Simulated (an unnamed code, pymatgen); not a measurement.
**Powder pattern of V₂NiS₃**

Space group P-3m1 (no. 164), a = 3.4385 Å, c = 8.8248 Å.

| site | atom | x | y | z |
| --- | --- | --- | --- | --- |
| 1a | Ni | 0 | 0 | 0 |
| 2d | V | 2/3 | 1/3 | 0.3199 |
| 1b | S | 0 | 0 | 1/2 |
| 2d | S | 2/3 | 1/3 | 0.8385 |

The structure is made up (other elements in a known structure type) and was relaxed with DFT (PBE) in that symmetry; it need not be stable.

Predict the lines for Cu Kα1 X-rays, λ = 1.54056 Å, 10° to 55° (lines of intensity 2 or more), with no thermal factor.

| 2θ (°) | d (Å) | I | hkl |
| --- | --- | --- | --- |
| 10.015 | 8.8248 | 5.3 | 001 |
| 30.361 | 2.9416 | 3.1 | 003 |
| 31.686 | 2.8215 | 9.2 | 101 |
| 36.368 | 2.4683 | 100.0 | 012 |
| 51.510 | 1.7727 | 32.0 | 104 |
| 53.235 | 1.7192 | 30.1 | 110 |

The strongest lines are 012 at 36.37°, 104 at 51.51° and 110 at 53.23°. These are simulated lines (pymatgen; kinematic powder X-ray diffraction, neutral independent atoms without anomalous dispersion, Lorentz-polarisation factor of an unpolarised beam without monochromator). In this Laue class inequivalent planes fall at the same angle; a line is named by one strong member, which may differ between radiations.

Intensity goes as |F|² × multiplicity × Lorentz-polarisation factor, with F = Σ f exp(−B s²) × Σ exp 2πi(hx + ky + lz) over the elements, s = sin θ/λ (f in electrons):

| hkl | s (Å⁻¹) | Ni: f·T × phase sum | V: f·T × phase sum | S: f·T × phase sum | abs F | m | LP | I |
| --- | --- | --- | --- | --- | --- | --- | --- | --- |
| 012 | 0.203 | 22.07 × (1.00) | 16.92 × (1.97) | 11.05 × (3.00) | 88.5 | 6 | 17.8 | 100.0 |
| 104 | 0.282 | 19.26 × (1.00) | 14.49 × (1.89) | 9.33 × (2.98) | 74.4 | 6 | 8.2 | 32.3 |
| 001 | 0.057 | 27.19 × (1.00) | 22.01 × (-0.85) | 15.35 × (0.06) | 9.3 | 2 | 259.5 | 5.4 |

For 012, |F| is 99 % of what all atoms in phase would give; for 001 it is 8 %.

Wall times of the underlying runs (V2NiS3), all on 4 threads of Arm Neoverse V1, shared host:

| program | run | level | atoms | k-mesh | cutoff | wall time |
| --- | --- | --- | --- | --- | --- | --- |
| pymatgen | X-ray powder pattern | – | – | – | – | 1.6 s |
| unnamed code | cell relaxation | PBE, spin-polarised | 6 | 8×8×3 | 420 eV | 57 s |

[A formula made up here can match a known compound.]
